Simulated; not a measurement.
# ScBr3 (model cell, started as ReO3 type): a soft mode frozen in, part 2 of 2

Aim: this structure of ScBr3 (model cell, started as ReO3 type) is to be tested for unstable modes, and one is followed downhill.

DFT PBE, scalar-relativistic, plane waves, PAW.

So far, highest frequency on the path or at a solved wavevector (cm⁻¹): step 2 (phonons on a q mesh) 280. Also lowest frequency on the path (cm⁻¹): step 2 -33.2.

The structure was built from a prototype and need not be the compound's stable phase.

**6. Relaxing from the distorted cell**

Starting from the lowest point found, all atoms and the cell are let go, so that strain and other modes of the same symmetry can join in.

File input.yaml:

```yaml
crystal:
  lattice:
    - [5.3026677819, 5.3026677819, 0.0]
    - [5.3026677819, 0.0, 5.3026677819]
    - [5.3026677819, 0.0, -5.3026677819]
  atoms:
    - { symbol: Sc, position: [0.0, 0.5, 0.5] }
    - { symbol: Sc, position: [0.0, 0.0, 0.0] }
    - { symbol: Br, position: [0.0800095511, 0.25, 0.1699904489] }
    - { symbol: Br, position: [-0.0800095511, 0.75, 0.8300095511] }
    - { symbol: Br, position: [0.5, 0.3300095511, 0.25] }
    - { symbol: Br, position: [0.5, 0.6699904489, 0.75] }
    - { symbol: Br, position: [0.0800095511, 0.1699904489, 0.6699904489] }
    - { symbol: Br, position: [-0.0800095511, 0.8300095511, 0.3300095511] }
kpoints:
  mp_grid: { grid: [6, 6, 6] }
hamiltonian:
  xc: pbe
scf:
  occupations: { method: fixed }
output:
  forces: true
  stress: true
  eigenvalues: true
relax:
  adjacent_minimum: "off"
  f_tol: 0.002
  max_steps: 120
  cell: { stress_tol: 0.03 }
```

Launch:

```bash
$ dft run input.yaml --threads 4 --pin off --max-ram 7168MiB --backend cpu --events-out ev --progress --plain --runs-dir out
```

Numbers of over 12 decimals in the logs are rounded to 6 here.

The program printed:

```text
[...]
Crystal: 8 atoms, lattice volume = 298.204 Å³
Basis set: ecut = 420 eV, 5817 PW (Γ), exchange–correlation on 108×108×108 points (8 copies of the dense FFT grid, shifted against one another)
Bands: 40, of which v1, the nominal top of the filled ones, is band 32 counted from 1 (31 counted from 0)
Symmetry: 12 space group operations
[...]
k-points: 32 of 216
[...]
SCF iter   1: F=—  HF=-20983.480591 eV  |F-HF|=—  |Δ(HF+E_count)|=         —  Δρ=2.01e-3  dr2=2.62e-2  ethr=1.77e-3  ⟨swp⟩=4.9  Hψ=4777  notcnv=0  defer=137
[...]
SCF iter   7: F=-20983.479397 eV  HF=-20983.479397 eV  |F-HF|=1.19e-9  |Δ(HF+E_count)|=   1.30e-7  Δρ=1.28e-6  dr2=6.27e-9  ethr=1.56e-10  ⟨swp⟩=11.3  Hψ=5913  notcnv=0
SCF 1 converged in 7 iterations: F = -20983.479397 eV  dr2 = 6.27e-9
[...]
relax step   1: F+E_penalty+E_count = -20983.47939691 eV  Δ(F+E_penalty+E_count) = +0.000e0 eV  max|allowed force component| = 1.783e-2 eV/Å  Δτ_max = 0.0000 Å  P = -2.102 GPa  Ω = 298.204 Å³  (7 SCF iters, dr2 threshold 1.00e-7 eV, accepted)
Crystal: 8 atoms, lattice volume = 270.684 Å³
Basis set: ecut = 420 eV, 5271 PW (Γ), exchange–correlation on 108×108×108 points (8 copies of the dense FFT grid, shifted against one another)
[...]
iter 1 solved again at ethr=5.29e-4 eV; its pass at ethr=3.10e-3 eV (dr2=3.39e-1 eV) is discarded
[...]
SCF iter   7: F=-20983.701274 eV  HF=-20983.701273 eV  |F-HF|=5.14e-7  |Δ(HF+E_count)|=   3.02e-6  Δρ=6.96e-6  dr2=2.61e-7  ethr=1.25e-9  ⟨swp⟩=11.6  Hψ=7522  notcnv=0
SCF 2 converged in 7 iterations: F = -20983.701274 eV  dr2 = 2.61e-7
relax step   2: F+E_penalty+E_count = -20983.70127396 eV  Δ(F+E_penalty+E_count) = -2.219e-1 eV  max|allowed force component| = 9.206e-2 eV/Å  Δτ_max = 0.1028 Å  P = +0.129 GPa  Ω = 270.684 Å³  energy of the carried Pulay correction = +1.835e-3 eV  (7 SCF iters, dr2 threshold 8.00e-7 eV, accepted)
Crystal: 8 atoms, lattice volume = 259.362 Å³
Basis set: ecut = 420 eV, 5047 PW (Γ), exchange–correlation on 108×108×108 points (8 copies of the dense FFT grid, shifted against one another)
[...]
SCF iter   6: F=-20983.824307 eV  HF=-20983.824307 eV  |F-HF|=8.43e-7  |Δ(HF+E_count)|=   1.15e-5  Δρ=9.59e-6  dr2=4.80e-7  ethr=8.28e-10  ⟨swp⟩=11.2  Hψ=8615  notcnv=0
SCF 3 converged in 6 iterations: F = -20983.824307 eV  dr2 = 4.80e-7
[...]
relax step   3: F+E_penalty+E_count = -20983.82430741 eV  Δ(F+E_penalty+E_count) = -1.230e-1 eV  max|allowed force component| = 3.872e-2 eV/Å  Δτ_max = 0.1954 Å  P = -0.252 GPa  Ω = 259.362 Å³  energy of the carried Pulay correction = +2.653e-3 eV  (6 SCF iters, dr2 threshold 5.30e-7 eV, accepted)
[...]
relax step   4: F+E_penalty+E_count = -20983.89113945 eV  Δ(F+E_penalty+E_count) = -6.683e-2 eV  max|allowed force component| = 2.155e-2 eV/Å  Δτ_max = 0.1990 Å  P = -0.184 GPa  Ω = 243.800 Å³  energy of the carried Pulay correction = +3.845e-3 eV  (7 SCF iters, dr2 threshold 5.22e-7 eV, accepted)
[...]
relax step   5: F+E_penalty+E_count = -20983.89352140 eV  Δ(F+E_penalty+E_count) = -2.382e-3 eV  max|allowed force component| = 3.924e-3 eV/Å  Δτ_max = 0.0088 Å  P = -0.048 GPa  Ω = 243.621 Å³  energy of the carried Pulay correction = +3.859e-3 eV  (5 SCF iters, dr2 threshold 2.33e-7 eV, accepted)
[...]
relax step   6: F+E_penalty+E_count = -20983.89424678 eV  Δ(F+E_penalty+E_count) = -7.254e-4 eV  max|allowed force component| = 1.167e-4 eV/Å  Δτ_max = 0.0060 Å  P = +0.010 GPa  Ω = 242.837 Å³  energy of the carried Pulay correction = +3.921e-3 eV  (5 SCF iters, dr2 threshold 7.09e-8 eV, accepted)
Basis set: ecut = 420 eV, 4713 PW (Γ), exchange–correlation on 100×96×100 points (8 copies of the dense FFT grid, shifted against one another)
[...]
SCF iter   7: F=-20983.890368 eV  HF=-20983.890368 eV  |F-HF|=3.64e-12  |Δ(HF+E_count)|=  7.28e-11  Δρ=2.16e-8  dr2=1.84e-12  ethr=1.00e-12  ⟨swp⟩=13.6  Hψ=7892  notcnv=0
SCF 7 converged in 7 iterations: F = -20983.890368 eV  dr2 = 1.84e-12
relax step   7: F+E_penalty+E_count = -20983.89036794 eV  Δ(F+E_penalty+E_count) = +3.879e-3 eV  max|allowed force component| = 1.781e-4 eV/Å  Δτ_max = 0.0000 Å  P = +0.007 GPa  Ω = 242.837 Å³  stress off target by 1.18e-2 GPa  SCF on the basis re-selected at this cell (its energy is not comparable with the rows above)  (7 SCF iters)
basis re-selected at this cell: Δ(F+E_penalty+E_count) = +3.879e-3 eV, ΔP = -0.003 GPa vs the last step (what re-selecting the basis moved, of the pressure what is left beyond the Pulay correction that the steps carried, after the strain that the cell walked since its last selection, with what the two solves' SCF thresholds leave and, on support functions, any second-order correction that the steps lacked; it is no measure of the basis error at this ecutwfc). The dense FFT grid was sized anew with the basis: this SCF ran on 50×48×50 points, the steps before it on 54×54×54, so part of this shift can come from that change (see relax.cell in the input reference). [rest of the remark cut]
SCF converged after 7 iterations
Free energy (F): -20983.890368 eV
[...]
Internal energy: -20983.890368 eV  (E = F + TS)
E sigma→0 (E₀):  -20983.890368 eV
Fermi energy:    2.788160 eV
[...]
--- Forces (eV/Å), atoms counted from 1 ---
  atom   1  Sc     0.00000000     0.00000000     0.00000000
  atom   2  Sc     0.00000000     0.00000000    -0.00000000
  atom   3  Br    -0.00000000     0.00017810     0.00017810
  atom   4  Br     0.00000000    -0.00017810    -0.00017810
  atom   5  Br     0.00017810     0.00000000     0.00017810
  atom   6  Br    -0.00017810    -0.00000000    -0.00017810
  atom   7  Br    -0.00017810     0.00017810     0.00000000
  atom   8  Br     0.00017810    -0.00017810    -0.00000000
  max |Σ_I F_I| component: 1.16e-17 eV/Å
--- Stress (GPa, compression-positive) ---
        0.006899       0.002438      -0.002438
        0.002438       0.006899      -0.002438
       -0.002438      -0.002438       0.006899
  P = ⅓ Tr σ = 0.0069 GPa (0.069 kbar)
--- Band table (eV; the first three rows and the last of 32) ---
  k-point 0: bands = [... 28 lower, 2.3773, 2.6349, 2.6349, 2.7882, 5.1961, 5.1961, 5.2413, 5.6107, ... 4 higher]
  k-point 1: bands = [... 28 lower, 2.3433, 2.5300, 2.5640, 2.6881, 5.2672, 5.2958, 5.3347, 5.6777, ... 4 higher]
  k-point 2: bands = [... 28 lower, 2.3032, 2.4595, 2.4762, 2.5471, 5.4445, 5.4740, 5.5364, 5.7996, ... 4 higher]
  k-point 31: bands = [... 28 lower, 2.4253, 2.4253, 2.4253, 2.4253, 5.7450, 5.7450, 5.8025, 5.8025, ... 4 higher]
--- Relaxed structure (6 steps of the walk, 6 accepted, 1 SCFs on fresh bases) ---
  F+E_penalty+E_count = -20983.89036794 eV   max|allowed force component| = 1.781e-4 eV/Å   (the final SCF, on the basis selected at the relaxed cell)
  cell:  # Å, volume = 242.8371 Å³
    - [5.107426, 5.107426, -0.302248]
    - [4.805178, -5.551115123125783e-17, 4.805178]
    - [5.107426, 0.302248, -5.107426]
  atoms:
    - { symbol: Sc, position: [-9.75781955236954e-19, 0.5, 0.5] }
    - { symbol: Sc, position: [-1.6152618860777446e-18, 6.6450647212059e-19, -6.440601191322646e-19] }
    - { symbol: Br, position: [0.145948, 0.250000, 0.104052] }
    - { symbol: Br, position: [-0.145948, 0.750000, 0.895948] }
    - { symbol: Br, position: [0.500000, 0.395948, 0.250000] }
    - { symbol: Br, position: [0.500000, 0.604052, 0.750000] }
    - { symbol: Br, position: [0.145948, 0.104052, 0.604052] }
    - { symbol: Br, position: [-0.145948, 0.895948, 0.395948] }
```

Elapsed: 39 s, on 4 threads of Arm Neoverse V2, shared host; peak memory 0.86 GiB; 2.5 min of CPU time.

Relaxation path:

| step | energy less that of the first step (eV) | largest force component (eV/Å) | pressure (GPa) | volume (Å³) |
| --- | --- | --- | --- | --- |
| 1 | 0.0000 | 0.0178 | -2.10 | 298.20 |
| 2 | -0.2219 | 0.0921 | 0.13 | 270.68 |
| 3 | -0.3449 | 0.0387 | -0.25 | 259.36 |
| 4 | -0.4117 | 0.0215 | -0.18 | 243.80 |
| 5 | -0.4141 | 0.0039 | -0.05 | 243.62 |
| 6 | -0.4149 | 0.0001 | 0.01 | 242.84 |
| 7* | -0.4110 | 0.0002 | 0.01 | 242.84 |

Relaxation steps marked * repeat the geometry before them on a plane-wave basis chosen anew for their cell, so energy and pressure can jump there.

The run keeps the 12 symmetry operations that it works with, so distortions that break them were not tested.

| conventional cell, symmetrised | before | after | change |
| --- | --- | --- | --- |
| a (Å) | 7.499 | 6.796 | -9.4 % |
| b (Å) | 7.499 | 6.796 | -9.4 % |
| c (Å) | 18.369 | 18.216 | -0.8 % |
| volume (Å³/atom) | 37.28 | 30.35 | -18.6 % |

The atoms that moved most (Å, as changes of fractional coordinates times the final cell):

| atom | dx | dy | dz | length |
| --- | --- | --- | --- | --- |
| Br4 | 0.000 | -0.317 | -0.317 | 0.448 |
| Br5 | 0.317 | 0.000 | 0.317 | 0.448 |
| Br7 | -0.317 | 0.317 | 0.000 | 0.448 |
| Br3 | 0.000 | 0.317 | 0.317 | 0.448 |
| Br6 | -0.317 | 0.000 | -0.317 | 0.448 |
| Br8 | 0.317 | -0.317 | 0.000 | 0.448 |

Numbers from this step:

| Property | Result |
| --- | --- |
| pressure | 0.006899 GPa |
| gap on the k-mesh | 2.396 eV |
| volume per atom | 30.35 Å³ |

The distorted start has space group R-3c; the relaxation ends in R-3c.

**7. The new phase in its own primitive cell**

The relaxed structure is symmetrised, reduced to its primitive cell and relaxed tightly, as its phonons need.

File input.yaml:

```yaml
crystal:
  lattice:
    - [3.3977740051, 1.9617057365, 6.072050309]
    - [-3.3977740051, 1.9617057365, 6.072050309]
    - [0.0, -3.923411473, 6.072050309]
  atoms:
    - { symbol: Sc, position: [0.5, 0.5, 0.5] }
    - { symbol: Sc, position: [0.0, 0.0, 0.0] }
    - { symbol: Br, position: [0.25, 0.8959482168, 0.6040517832] }
    - { symbol: Br, position: [0.75, 0.1040517832, 0.3959482168] }
    - { symbol: Br, position: [0.3959482168, 0.75, 0.1040517832] }
    - { symbol: Br, position: [0.6040517832, 0.25, 0.8959482168] }
    - { symbol: Br, position: [0.1040517832, 0.3959482168, 0.75] }
    - { symbol: Br, position: [0.8959482168, 0.6040517832, 0.25] }
kpoints:
  mp_grid: { grid: [6, 6, 6] }
hamiltonian:
  xc: pbe
scf:
  occupations: { method: fixed }
output:
  forces: true
  stress: true
  eigenvalues: true
relax:
  adjacent_minimum: "off"
  f_tol: 0.001
  max_steps: 60
  cell: { stress_tol: 0.01 }
```

The program printed:

```text
[...]
Crystal: 8 atoms, lattice volume = 242.837 Å³
Basis set: ecut = 420 eV, 4713 PW (Γ), exchange–correlation on 100×100×100 points (8 copies of the dense FFT grid, shifted against one another)
Bands: 40, of which v1, the nominal top of the filled ones, is band 32 counted from 1 (31 counted from 0)
Symmetry: 12 space group operations
[...]
k-points: 32 of 216
[...]
- [0, -3.923502, 6.073558]
  atoms:
    - { symbol: Sc, position: [0.5, 0.5, 0.500000] }
    - { symbol: Sc, position: [0, 0, 0] }
    - { symbol: Br, position: [0.250000, 0.895914, 0.604086] }
    - { symbol: Br, position: [0.75, 0.104086, 0.395914] }
    - { symbol: Br, position: [0.395914, 0.75, 0.104086] }
    - { symbol: Br, position: [0.604086, 0.250000, 0.895914] }
    - { symbol: Br, position: [0.104086, 0.395914, 0.750000] }
    - { symbol: Br, position: [0.895914, 0.604086, 0.250000] }
[key lines of the parts left out:]
SCF converged after 6 iterations
Free energy (F): -20983.890373 eV
Fermi energy:    2.784179 eV
P = ⅓ Tr σ = -0.0020 GPa (-0.020 kbar)
```

The job ended after 13 s (4 threads; peak memory 0.75 GiB).

Little changed from the start: no atom moved by 0.005 Å and no cell edge by 0.1 %.

Numbers from this step:

| Item | Value |
| --- | --- |
| pressure | -0.002030 GPa |
| volume per atom | 30.36 Å³ |
| direct gap on mesh | 2.408 eV |

The largest force component left is 0.062 meV/Å and the pressure is -0.002 GPa, within the tolerances set. The cell now holds 30.36 Å³/atom.

**8. Results**

| Quantity | Value |
| --- | --- |
| unstable mode of the parent | q = (-0.5, -0.5, -0.5), 33i cm⁻¹ |
| depth at the lowest point sampled | 17.6 meV/atom |
| largest atomic shift at that point | 0.6 Å |
| space group reached (within 0.01 Å) | R-3c |
| energy gained over the parent (first relaxation, on the mesh of the frozen mode) | 69.0 meV/atom |
| volume per atom, phase reached | 30.4 Å³ |
| gap on the k-mesh, phase reached | 2.40 eV |

Along this mode the structure falls into R-3c, 69.0 meV/atom below the parent. At the parent's cell the well is 17.60 meV/atom deep on the steps tried, with its lowest point at a shift of 0.6 Å. That is the last step tried, so the steps alone don't bracket the bottom of the well. Relaxing atoms and cell changes the gain by +51.37 meV/atom against the lowest step (energies at zero smearing). Most of the total comes from this relaxation. The modes of the phase reached were not computed on this path. Of the 4 patterns followed to their end from this parent, this one reaches the lowest energy. Each path keeps the symmetry of its pattern, so a lower phase may lie along a pattern not tried. The starting cell was built on a prototype and not taken from a measurement, so the phase need not exist.

[Logs are printed without paths, hosts, clocks, repeated set-up lines and the standing remarks that a program may print on its own settings, such as how far it seeks lower states.]

[Hosts, paths, dates, database ids (printed as entryN), source tags and the programs' standing remarks are cut or masked in the printed files.]
